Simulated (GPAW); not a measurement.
# Zr2COS MXene monolayer: dipole along the normal against field, fitted and tested on a withheld row

System: Zr2COS MXene monolayer, 1 S, 2 Zr, 1 C and 1 O in the cell. Cell as run: a = 3.367, b = 3.367, c = 21.229 Å, angles 90.0, 90.0, 120.0°, 5 atoms. From the study “Screening of a field by Zr2COS MXene monolayer”.

Method: GPAW, PAW setups; layer in a repeated cell with vacuum, relaxation of atoms and in-plane cell; induced dipole against applied field (GPAW 26.7.0). Settings shared by all rows: cutoff 500 eV. The relaxation of atoms and cell ran in a fully periodic cell without the dipole layer, so the atoms of this polar layer felt a small spurious field. The layer's cell and atoms come from the relaxation; spin-orbit coupling and temperature are left out.

Results; the value marked ? is withheld:

```
field (V/Å)  dipole along the normal (e·Å)
       -0.2                         0.0109
       -0.1                         0.0470
      -0.05                         0.0651
          0                         0.0824
       0.05                         0.1013
        0.1                         0.1193
        0.2                         0.1555
        0.3                              ?
```

Choose a law, fit it, and give the withheld dipole along the normal (field = 0.3 V/Å).

**Law.** In a weak field the induced dipole is proportional to the field, so the points should lie on a straight line whose intercept is the permanent dipole. In symbols, p = c0 + c1 F, with dipole along the normal in e·Å.

**Fit.** Least squares on 7 rows: the means are -3.9651e-18 for F and 0.0830714 for the value; the sums about the means are Sxx = 0.105 and Sxy = 0.03796. So c1 = Sxy/Sxx = 0.361524 and c0 = 0.0830714 − c1 × (-3.9651e-18) = 0.083071.

```
field (V/Å)  computed      fit  computed − fit
       -0.2    0.0109  0.01077         0.00013
       -0.1    0.0470  0.04692         0.00008
      -0.05    0.0651  0.06499         0.00011
          0    0.0824  0.08307        -0.00067
       0.05    0.1013  0.10115         0.00015
        0.1    0.1193  0.11922         0.00008
        0.2    0.1555  0.15538         0.00012
```

The slope, 0.362 e Å²/V, is the response of the cell; times 14.40 eV Å it is a polarisability volume α of 5.21 Å³. Over the cell's area of 9.819 Å², 4πα/A = 6.66 Å, which in a slab model is d (1 − 1/ε).

**Prediction.** At field = 0.3 V/Å the law predicts 0.19153 e·Å. The computed value is 0.1916 e·Å, within one unit of its last digit of the prediction. The row lies beyond the fitted rows, so this is an extrapolation. The miss is of the size of the rounding of the printed values.

Wall times in the study that this comes from, which may hold more runs than are used here (GPAW, whole script, PBE, Zr2CSO, 5 atoms, k-mesh 12×12, cutoff 500 eV): 8 runs, 54 s to 2.9 min each, on 1 thread of Intel Xeon Platinum 8581C at 2.10GHz (Emerald Rapids), shared host.

[Logs are printed without paths, hosts, clocks, repeated set-up lines and the standing remarks that a program may print on its own settings, such as how far it seeks lower states.]

[Hosts, paths, dates, database ids (printed as entryN), source tags and the programs' standing remarks are cut or masked in the printed files.]
